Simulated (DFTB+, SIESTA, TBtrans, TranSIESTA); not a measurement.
# Green-function transport: CO in line between two Ag chains (relaxed at zero bias, lead layers held), part 2 of 6

Aim: how much does the transmission of CO in line between two Ag chains (relaxed at zero bias, lead layers held) hang on the level of theory, and what does each level cost? The current runs along the third cell vector; the first and last atoms are layers of the leads.

SIESTA 5.4.2, TranSIESTA 5.4.2, TBtrans 5.4.2, DFTB+ 25.1 with libNEGF and DFTB+ 25.1; PBE, numerical atomic orbitals (DZP), PseudoDojo norm-conserving files converted to PSML; other levels are named step by step (the session's first sound run).

So far. Step 2 (Relaxation with the leads held): The path lists 21 of the run's 22 geometries; the energy of the last one is missing from the table. From the first geometry to the last the energy changes by -1.24 eV. Step 3 (The electrode): SIESTA lists orbital radii in bohr. The longest on the lead's atoms, 6.90 bohr, is 3.65 Å, so two such orbitals overlap up to 7.30 Å; the nearest atoms of layers two apart are 10.64 Å apart.

### Step 4. Self-consistent junction, 0 V, case PBE, DZP

This step: PBE, numerical atomic orbitals (DZP), PseudoDojo norm-conserving files converted to PSML; open system by non-equilibrium Green functions (TranSIESTA 5.4.2).

System of this step: CO in line between two Ag chains as built, then relaxed. The cell holds 12 atoms: 10 Ag, 1 C and 1 O. Its edges and angles: a = 9.000 Å, b = 9.000 Å, c = 28.818 Å, α = 90.0°, β = 90.0°, γ = 90.0°. Regions: left electrode layer, 3 atoms (3 Ag); scattering region, 6 atoms (4 Ag, 1 C and 1 O); right electrode layer, 3 atoms (3 Ag). Vacuum lies along a and b. The structure's axis is c.

Now the junction itself. A periodic cycle gives a start, then the density is found from Green functions with open boundaries, summed on a complex contour that starts below the deepest valence shell.

File DEV.fdf:

```
SystemLabel DEV
NumberOfAtoms 12
NumberOfSpecies 3
%block ChemicalSpeciesLabel
  1 47 Ag
  2 6 C
  3 8 O
%endblock ChemicalSpeciesLabel
LatticeConstant 1.0 Ang
%block LatticeVectors
  9.000000 0.000000 0.000000
  0.000000 9.000000 0.000000
  0.000000 0.000000 28.818300
%endblock LatticeVectors
AtomicCoordinatesFormat Ang
%block AtomicCoordinatesAndAtomicSpecies
  4.500000 4.500000 1.330000 1
  4.500000 4.500000 3.990000 1
  4.500000 4.500000 6.650000 1
  4.500000 4.500000 9.198511 1
  4.500000 4.500000 11.694318 1
  4.500000 4.500000 13.684127 2
  4.500000 4.500000 14.846289 3
  4.500000 4.500000 17.143067 1
  4.500000 4.500000 19.626366 1
  4.500000 4.500000 22.168300 1
  4.500000 4.500000 24.828300 1
  4.500000 4.500000 27.488300 1
%endblock AtomicCoordinatesAndAtomicSpecies
XC.Functional GGA
XC.Authors PBE
PAO.BasisSize DZP
PAO.EnergyShift 0.01 Ry
PAO.SplitNorm 0.15
Mesh.Cutoff 300 Ry
ElectronicTemperature 300 K
Spin non-polarized
MaxSCFIterations 200
SCF.MustConverge true
SCF.DM.Tolerance 0.002
SCF.H.Tolerance 0.03 eV
TS.SCF.DM.Tolerance 0.0001
TS.SCF.H.Tolerance 2.205e-04 Ry
SCF.Mixer.Method Pulay
SCF.Mixer.Weight 0.1
SCF.Mixer.History 10
WriteMullikenPop 1
%block kgrid.MonkhorstPack
  1 0 0 0.0
  0 1 0 0.0
  0 0 6 0.0
%endblock kgrid.MonkhorstPack
%block TS.Elecs
  Left
  Right
%endblock TS.Elecs
%block TS.Elec.Left
  HS ELEC.TSHS
  DM-init bulk
  chemical-potential Left
  semi-inf-direction -A3
  electrode-position 1
  bulk true
  Eta 0.0001 eV
  Out-of-core true
  tbt.Out-of-core false
%endblock TS.Elec.Left
%block TS.Elec.Right
  HS ELEC.TSHS
  DM-init bulk
  chemical-potential Right
  semi-inf-direction +A3
  electrode-position end -1
  bulk true
  Eta 0.0001 eV
  Out-of-core true
  tbt.Out-of-core false
%endblock TS.Elec.Right
%block TS.ChemPots
  Left
  Right
%endblock TS.ChemPots
%block TS.ChemPot.Left
  mu V/2
  contour.eq
    begin
      C-Left
      T-Left
    end
%endblock TS.ChemPot.Left
%block TS.Contour.C-Left
  part circle
  from -110.0 eV + V/2 to -10 kT + V/2
  points 40
  method g-legendre
%endblock TS.Contour.C-Left
%block TS.Contour.T-Left
  part tail
  from prev to inf
  points 10
  method g-fermi
%endblock TS.Contour.T-Left
%block TS.ChemPot.Right
  mu -V/2
  contour.eq
    begin
      C-Right
      T-Right
    end
%endblock TS.ChemPot.Right
%block TS.Contour.C-Right
  part circle
  from -110.0 eV - V/2 to -10 kT - V/2
  points 40
  method g-legendre
%endblock TS.Contour.C-Right
%block TS.Contour.T-Right
  part tail
  from prev to inf
  points 10
  method g-fermi
%endblock TS.Contour.T-Right
TS.Elecs.Neglect.Principal true
TS.Contours.Eq.Pole 2.5 eV
%block TS.Contours.nEq
  neq
%endblock TS.Contours.nEq
%block TS.Contour.nEq.neq
  part line
  from -|V|/2 - 5 kT to |V|/2 + 5 kT
  delta 0.02 eV
  method mid-rule
%endblock TS.Contour.nEq.neq
SaveElectrostaticPotential true
DM.UseSaveDM true
SolutionMethod transiesta
TS.Voltage 0 eV
TS.SCF.dQ.Converge false
TS.Contours.nEq.Eta 0.005 eV
```

On the command line:

```console
> OMP_NUM_THREADS=1 mpirun -n 2 siesta DEV.fdf > dzp.scf0.out
```

The log of the run:

```text
[set-up: chosen lines alone; mixer, timer, moment and ruler lines and repeats of a warning are left out throughout]
                           *  WELCOME TO SIESTA  *
reinit: Reading from file DEV.fdf
reinit: System Label: DEV
Semicore shell(s) with  8 electrons included in the valence for Ag
# WARNING: This information might be incomplete!
siesta: System type = chain
initatomlists: Number of atoms, orbitals, and projectors:     12   216   201
redata: Spin configuration                          = none
redata: Mesh Cutoff                                 =   300.0000 Ry
redata: Max. number of SCF Iter                     =      200
Total number of electrons:   200.000000
siesta: k-grid: Number of k-points = 4
ts: Voltage                                         =    0.0000 Volts
ts: Electronic temperature                          =  300.000000 K
ts: Solution method                                 =    BTD
ts:           >> Electrodes <<
ts: >> Left
ts:   Semi-infinite direction for electrode         = negative wrt. E3
ts:   Chemical shift                                =    0.000000 eV
ts:   Electronic temperature                        =  300.000000 K
ts:   Bulk H, S in electrode region                 =    T
ts: >> Right
ts:   Semi-infinite direction for electrode         = positive wrt. E3
ts:   Chemical shift                                =    0.000000 eV
ts:   Electronic temperature                        =  300.000000 K
ts:   Bulk H, S in electrode region                 =    T
ts:            >> Residual contour <<
ts:    Number of poles                              =   16
ts:          >> Equilibrium contour <<
 Left principal cell is perfect!
 Right principal cell is perfect!
Attempting to read DM, EDM from TSDE file... Failed...
Attempting to read DM from file... Failed...
transiesta: Initialization run using siesta
InitMesh: MESH = 96 x 96 x 320 = 2949120
InitMesh: Mesh cutoff (required, used) =   300.000   314.456 Ry
[...]
iscf     Eharris(eV)        E_KS(eV)     FreeEng(eV)     dDmax    Ef(eV) dHmax(eV)
   scf:    1   -42550.508389   -42689.713124   -42689.782148  1.771952 -2.103791 32.045337
   scf:    2   -42779.446370   -42746.799737   -42746.800367  1.066274 -3.113899 13.367403
   scf:    3   -42760.711816   -42754.883020   -42754.883056  0.393814 -3.562709  6.581555
   scf:    4   -42760.562762   -42758.124435   -42758.124477  0.264806 -3.849953  2.779518
   scf:    5   -42759.448939   -42759.042254   -42759.042310  0.172497 -4.110920  1.400681
   scf:    6   -42759.084641   -42759.074158   -42759.074226  0.033557 -4.170053  0.789130
   scf:    7   -42759.130443   -42759.115452   -42759.115693  0.031213 -4.196467  0.269806
   scf:    8   -42759.117313   -42759.117724   -42759.118224  0.013489 -4.227421  0.122950
   scf:    9   -42759.119375   -42759.118880   -42759.119507  0.006000 -4.237356  0.065202
   scf:   10   -42759.118915   -42759.119070   -42759.120070  0.004266 -4.261285  0.074015
   scf:   11   -42759.119424   -42759.119426   -42759.120171  0.003358 -4.258769  0.051447
   scf:   12   -42759.119155   -42759.119347   -42759.120271  0.002631 -4.267844  0.030083
   scf:   13   -42759.119526   -42759.119442   -42759.120298  0.000740 -4.267397  0.007938
SCF Convergence by DM+H criterion
max |DM_out - DM_in|         :     0.0007403595
max |H_out - H_in|      (eV) :     0.0079384775
SCF cycle converged after 13 iterations
[...]
*  WELCOME TO TRANSIESTA  *
[...]
transiesta: Initializing bulk DM in electrodes.
[...]
transiesta: Charge distribution, target =    200.00000
Total charge                  [Q]  :    199.95212
Device                        [D]  :     85.64493
Left                          [E1] :    56.64804
Left                 / device [C1] :     0.32783
Right                         [E2] :    56.64804
Right                / device [C2] :     0.33132
Other                         [O]  :      0.35196
Excess charge                [dQ]  : -4.78759E-02
ts-q:         D        E1        C1        E2        C2         dQ
ts-q:    85.872    56.648     0.313    56.648     0.318  0.151E+00
[...]
iscf     Eharris(eV)        E_KS(eV)     FreeEng(eV)     dDmax    Ef(eV) dHmax(eV)
ts-scf:    1   -51160.902742   -51157.500948   -51157.500948  0.127215 -4.267397  1.165753
ts-q:    85.822    56.648     0.301    56.648     0.305  0.771E-01
ts-scf:    2   -51155.701289   -51156.616639   -51156.616639  0.018005 -4.267397  0.730429
ts-q:    85.762    56.648     0.284    56.648     0.288 -0.174E-01
ts-scf:    3   -51153.876935   -51155.273776   -51155.273776  0.027047 -4.267397  0.150611
ts-q:    85.757    56.648     0.283    56.648     0.287 -0.242E-01
ts-scf:    4   -51154.983819   -51155.130064   -51155.130064  0.003439 -4.267397  0.117790
ts-q:    85.752    56.648     0.283    56.648     0.288 -0.283E-01
ts-scf:    5   -51154.838545   -51154.985223   -51154.985223  0.006676 -4.267397  0.064920
ts-q:    85.749    56.648     0.285    56.648     0.290 -0.285E-01
ts-scf:    6   -51154.907567   -51154.946463   -51154.946463  0.006004 -4.267397  0.026722
ts-q:    85.746    56.648     0.287    56.648     0.291 -0.279E-01
ts-scf:    7   -51154.949888   -51154.948097   -51154.948097  0.004015 -4.267397  0.009631
ts-q:    85.746    56.648     0.287    56.648     0.291 -0.278E-01
ts-scf:    8   -51154.959451   -51154.953750   -51154.953750  0.000361 -4.267397  0.004778
ts-q:    85.746    56.648     0.287    56.648     0.291 -0.277E-01
ts-scf:    9   -51154.967833   -51154.960780   -51154.960780  0.000242 -4.267397  0.002832
ts-q:    85.746    56.648     0.286    56.648     0.291 -0.281E-01
ts-scf:   10   -51154.959586   -51154.960251   -51154.960251  0.000573 -4.267397  0.004212
ts-q:    85.747    56.648     0.286    56.648     0.291 -0.278E-01
ts-scf:   11   -51154.964431   -51154.962297   -51154.962297  0.000167 -4.267397  0.001192
ts-q:    85.747    56.648     0.286    56.648     0.291 -0.280E-01
ts-scf:   12   -51154.959941   -51154.961140   -51154.961140  0.000064 -4.267397  0.000605
SCF Convergence by DM+H criterion
max |DM_out - DM_in|         :     0.0000637840
max |H_out - H_in|      (eV) :     0.0006051247
     Q(TS) - Q(dev)          :    -0.0279528536
SCF cycle converged after 12 iterations
[...]
siesta: E_KS(eV) =           -42760.7024
[...]
Max    1.834194    constrained
[...]
Max    1.834194    constrained
[...]
transiesta: Charge distribution, target =    200.00000
Total charge                  [Q]  :    199.97205
Device                        [D]  :     85.74657
Left                          [E1] :    56.64804
Left                 / device [C1] :     0.28646
Right                         [E2] :    56.64804
Right                / device [C2] :     0.29098
Other                         [O]  :      0.35196
Excess charge                [dQ]  : -2.79529E-02
[...]
siesta: Final energy (eV):
siesta:  Band Struct. =   -6282.354106
siesta:       Kinetic =   14917.957854
siesta:       Hartree =   32388.162809
siesta:         Edftu =       0.000000
siesta:       Eso     =       0.000000
siesta:    Ext. field =       0.000000
siesta:         Exch. =   -6125.965393
siesta:         Corr. =    -346.802143
siesta:     Bulk bias =       0.000000
siesta:   Exch.-corr. =   -6472.767536
siesta:  Ion-electron =  -80514.925394
siesta:       Ion-ion =   -3079.130090
siesta:       Ekinion =       0.000000
siesta: D3 dispersion =       0.000000
siesta:         Total =  -42760.702357
ts:         E-dN  =       0.000000
ts:     Band Stru =   -2652.334323
ts:       Kinetic =    6198.093670
ts:      Ion-elec =  -80189.319994
ts:         Total =  -51154.961140
siesta:         Fermi =      -4.267397
siesta: Atomic forces (eV/Ang):
siesta:      1    0.000000   -0.000000   -0.002697
siesta:      2   -0.000000    0.000000    0.316371
siesta:      3   -0.000000   -0.000000    0.767423
siesta:      4   -0.000000    0.000000   -1.834194
siesta:      5   -0.000000   -0.000000   -0.020937
siesta:      6   -0.000000   -0.000000    0.164732
siesta:      7    0.000000    0.000000   -0.212550
siesta:      8   -0.000000    0.000000    0.022425
siesta:      9    0.000000    0.000000    1.797462
siesta:     10    0.000000    0.000000   -0.647463
siesta:     11   -0.000000   -0.000000   -0.343713
siesta:     12   -0.000000    0.000000    0.008386
siesta: ----------------------------------------
siesta:    Tot   -0.000000    0.000000    0.015245
[...]
WARNING: BASIS_ENTHALPY and BASIS_HARRIS_ENTHALPY files are deprecated. They will be removed in future releases.
[...]
Mulliken Atomic Populations:
Atom #   charge [q] valence [e]  Species
     1     0.000000   19.000000  Ag
     2    -0.002425   19.002425  Ag
     3     0.035174   18.964826  Ag
     4    -0.097935   19.097935  Ag
     5    -0.006475   19.006475  Ag
     6    -0.139715    4.139715  C
     7     0.305599    5.694401  O
     8     0.008270   18.991730  Ag
     9    -0.105031   19.105031  Ag
    10     0.033125   18.966875  Ag
    11    -0.002635   19.002635  Ag
    12    -0.000000   19.000000  Ag
--------------------
 Total     0.027953
[...]
dhscf: Vacuum level (max, mean) =    0.057110   -0.233723 eV
[...]
Job completed
Job completed
```

Run time: 52 s. Hardware: 2 MPI ranks of Intel Xeon Platinum 8259CL at 2.50GHz (Skylake/Cascade Lake), shared host; peak memory 0.8 GiB.

Numbers from this step:

| Property | Result |
| --- | --- |
| orbitals | 216 |
| excess charge of the open region | -0.028 e |

The open region is not held to a fixed charge; it ends 0.028 electron under neutrality, which is small.

### Step 5. Transmission at zero bias, case PBE, DZP

This step: PBE, numerical atomic orbitals (DZP), PseudoDojo norm-conserving files converted to PSML; open system by non-equilibrium Green functions (TBtrans 5.4.2).

With the Hamiltonian fixed, the transmission follows on an energy grid along the real axis; no further self-consistency is needed.

File TBT.fdf:

```
TS.Voltage 0 eV
%block TBT.k
  1 0 0 0.0
  0 1 0 0.0
  0 0 1 0.0
%endblock TBT.k
%block TBT.Contour.line
  from -2.0125 eV to 2.0125 eV
  delta 0.025 eV
  method mid-rule
%endblock TBT.Contour.line
TBT.T.Bulk true
TBT.DOS.Gf true
TBT.T.Eig 3
TBT.Elecs.Eta 0.0001 eV
TBT.DOS.A true
TBT.Current.Orb true
%include DEV.fdf
```

On the command line:

```console
> OMP_NUM_THREADS=1 mpirun -n 2 tbtrans TBT.fdf > dzp.tbt0.out
```

The log of the run:

```text
[set-up: chosen lines alone; mixer, timer, moment and ruler lines and repeats of a warning are left out throughout]
                           *  WELCOME TO TBtrans  *
reinit: Reading from file TBT.fdf
reinit: System Label: DEV
tbt: Number of transport k-points = 1
tbt: Electronic temperature (reference)             =  300.0000 K
tbt: No applied bias
tbt:           >> Electrodes <<
tbt: >> Left
tbt:   Chemical shift                               =    0.000000 eV
tbt:   Electronic temperature                       =  300.000000 K
tbt:   Electrode self-energy imaginary Eta          =  0.1000E-03 eV
tbt: >> Right
tbt:   Chemical shift                               =    0.000000 eV
tbt:   Electronic temperature                       =  300.000000 K
tbt:   Electrode self-energy imaginary Eta          =  0.1000E-03 eV
ts:              >> TBtrans contour <<
 Left principal cell is perfect!
 Right principal cell is perfect!
Region (6): [A]-device
  [ 4 -- 9 ]
  [ 1 -- 3 ]
  [ 4 -- 5 ]
  [ 10 -- 12 ]
  [ 8 -- 9 ]
Region (4): [TRI] device region
tbt: [memory] sum of electrode and sparse: 769.258 kB
tbt: Estimated file size of DEV.TBT.nc: 4.286 MB
[...]
Currents (ensure entire Fermi function window):
Left -> Right, V [V] / I [A]:  0.00000     V /  0.00000     A
Left -> Right, V [V] / P [W]:  0.00000     V /  0.00000     W
```

The job ended after 2.7 s (2 MPI ranks; peak memory 0.18 GiB).

This step gave:

```yaml
transmission_at_the_fermi_level: 0.01897
open_channels_of_the_lead: 0.9997
conductance: 0.01901 G₀
thermopower: 2.737 μV/K
```

One spin; set to 0 where a lead has no channel. Table of transmission by energy, zero at the Fermi level:

energy (eV), transmission and a bar:
```
   -2.000     0.0203 ##########
   -1.900     0.0236 ###########
   -1.800     0.0292 ##############
   -1.700     0.0377 ##################
   -1.675     0.0392 ###################
   -1.600     0.0002 
   -1.500     0.0001 
   -1.400     0.0000 
   -1.300     0.0000 
   -1.200     0.0000 
   -1.100     0.0210 ##########
   -1.000     0.0603 #############################
   -0.950     0.0622 ##############################
   -0.900     0.0605 #############################
   -0.800     0.0516 #########################
   -0.700     0.0421 ####################
   -0.600     0.0347 #################
   -0.500     0.0294 ##############
   -0.400     0.0256 ############
   -0.300     0.0230 ###########
   -0.200     0.0211 ##########
   -0.100     0.0198 ##########
    0.000     0.0190 #########
    0.100     0.0184 #########
    0.200     0.0181 #########
    0.300     0.0180 #########
    0.400     0.0181 #########
    0.500     0.0182 #########
    0.600     0.0185 #########
    0.700     0.0189 #########
    0.800     0.0194 #########
    0.900     0.0199 ##########
    1.000     0.0205 ##########
    1.100     0.0211 ##########
    1.200     0.0218 ###########
    1.300     0.0225 ###########
    1.400     0.0232 ###########
    1.500     0.0239 ############
    1.600     0.0246 ############
    1.700     0.0252 ############
    1.800     0.0259 ############
    1.900     0.0265 #############
    2.000     0.0271 #############
```

Mulliken DOS an atom, one spin over height of the atomic layer and energy from the Fermi level.

log10 of the mean of each cell in states/eV. Values, 12 rows by 6 columns:
```
-0.9 -1.2 -1.9 -2.3 -1.0 -0.9
-1.0 -1.1 -1.9 -2.3 -1.0 -0.9
-1.0 -1.1 -1.9 -2.3 -0.9 -0.9
-1.1 -1.1 -1.9 -2.3 -0.9 -1.0
-1.1 -1.0 -1.9 -2.3 -0.9 -1.1
-1.1 -1.0 -1.8 -2.3 -0.8 -1.1
-0.9 -0.9 -1.9 -2.3 -0.7 -0.9
-0.6 -0.8 -1.8 -2.2 -0.5 -0.4
-0.1 -0.5 -1.6 -2.1 -0.4  0.1
 0.1 -0.5 -1.6 -2.6 -1.2 -0.6
-0.5 -1.2 -2.1 -2.5 -0.4  0.1
 0.1 -0.8 -1.5 -1.9 -0.3  0.1
```
Columns: height of the atomic layer (Å) from 9.20 to 19.6 (not evenly spaced); rows upwards: energy from the Fermi level (eV) from -2 to 2.

One spin. Table of open channels of the lead by energy, zero at the Fermi level:

| energy (eV) | open channels of the lead |
| --- | --- |
| -2.000 | 3.00 |
| -1.800 | 3.00 |
| -1.600 | 0.999 |
| -1.400 | 7.3e-8 |
| -1.200 | 1.5e-8 |
| -1.000 | 0.999 |
| -0.800 | 0.999 |
| -0.600 | 0.999 |
| -0.400 | 1.000 |
| -0.200 | 1.000 |
| 0.000 | 1.000 |
| 0.200 | 1.000 |
| 0.400 | 1.000 |
| 0.600 | 1.000 |
| 0.800 | 1.000 |
| 1.000 | 1.000 |
| 1.200 | 1.000 |
| 1.400 | 1.000 |
| 1.600 | 1.000 |
| 1.800 | 1.000 |
| 2.000 | 1.000 |

The density of states, device has structure finer than the step of the table below, so its rows give means over 0.1 eV, whole bins alone (the curve runs from -2 to 2 eV). Peaks (eV: height): -1.60: 6.00, -1.10: 6.83.

One spin; device region. Table of density of states, device by energy, zero at the Fermi level; means over each step:

| energy (eV) | density of states, device (states/eV) |
| --- | --- |
| -1.9 | 3.32 |
| -1.8 | 3.53 |
| -1.7 | 4.00 |
| -1.6 | 3.40 |
| -1.5 | 1.36 |
| -1.4 | 0.0736 |
| -1.3 | 5.9e-4 |
| -1.2 | 7.1e-4 |
| -1.1 | 3.50 |
| -1.0 | 3.66 |
| -0.9 | 3.06 |
| -0.8 | 2.44 |
| -0.7 | 1.85 |
| -0.6 | 1.41 |
| -0.5 | 1.09 |
| -0.4 | 0.872 |
| -0.3 | 0.720 |
| -0.2 | 0.614 |
| -0.1 | 0.541 |
| 0.0 | 0.491 |
| 0.1 | 0.457 |
| 0.2 | 0.464 |
| 0.3 | 0.447 |
| 0.4 | 0.412 |
| 0.5 | 0.408 |
| 0.6 | 0.407 |
| 0.7 | 0.408 |
| 0.8 | 0.411 |
| 0.9 | 0.415 |
| 1.0 | 0.419 |
| 1.1 | 0.424 |
| 1.2 | 0.428 |
| 1.3 | 0.432 |
| 1.4 | 0.436 |
| 1.5 | 0.438 |
| 1.6 | 0.440 |
| 1.7 | 0.441 |
| 1.8 | 0.440 |
| 1.9 | 0.439 |

Table of eigenchannel transmission by energy, zero at the Fermi level:

| energy (eV) | channel 1 | channel 2 | channel 3 |
| --- | --- | --- | --- |
| -2.000 | 0.0102 | 0.0102 | 4.4e-7 |
| -1.800 | 0.0146 | 0.0146 | 4.2e-5 |
| -1.600 | 1.0e-4 | 3.8e-5 | 3.8e-5 |
| -1.400 | 1.0e-10 | 1.0e-10 | 2.6e-11 |
| -1.200 | 1.6e-10 | 8.1e-12 | 8.1e-12 |
| -1.000 | 0.0603 | 1.9e-12 | 1.9e-12 |
| -0.800 | 0.0516 | 7.2e-13 | 7.2e-13 |
| -0.600 | 0.0347 | 4.1e-13 | 4.1e-13 |
| -0.400 | 0.0256 | 3.2e-13 | 3.2e-13 |
| -0.200 | 0.0211 | 3.7e-13 | 3.7e-13 |
| 0.000 | 0.0190 | 7.7e-13 | 7.7e-13 |
| 0.200 | 0.0181 | 1.7e-11 | 1.7e-11 |
| 0.400 | 0.0181 | 1.1e-12 | 1.1e-12 |
| 0.600 | 0.0185 | 1.8e-13 | 1.8e-13 |
| 0.800 | 0.0194 | 7.3e-14 | 7.3e-14 |
| 1.000 | 0.0205 | 4.3e-14 | 4.3e-14 |
| 1.200 | 0.0218 | 3.2e-14 | 3.2e-14 |
| 1.400 | 0.0232 | 2.9e-14 | 2.9e-14 |
| 1.600 | 0.0246 | 3.0e-14 | 3.0e-14 |
| 1.800 | 0.0259 | 3.7e-14 | 3.7e-14 |
| 2.000 | 0.0271 | 5.4e-14 | 5.4e-14 |

The conductance is 0.0190 G0. At the Fermi level one eigenchannel carries it, with T = 0.019. The thermopower is positive, since T(E) falls through the Fermi level. By hand: With G0 = 2e²/h = 77.48 µS, G = 0.0190 × 77.48 µS = 1.47 µS, a resistance of 679 kΩ. Mott's formula S = −(π²k²T/3e) d ln T/dE has the factor 7.33 µV/K × eV at 300 K; T(−0.05 eV) = 0.01936 and T(+0.05 eV) = 0.01866 give a slope of -0.368 per eV and S ≈ 2.70 µV/K, against 2.74 from the full integral.

(Continued in part 3 of 6.)

[Logs are printed without paths, hosts, clocks, repeated set-up lines and the standing remarks that a program may print on its own settings, such as how far it seeks lower states.]

[Hosts, paths, dates, database ids (printed as entryN), source tags and the programs' standing remarks are cut or masked in the printed files.]

[The hand estimate by Mott's formula is printed only where it lies within 25 % of the full integral.]
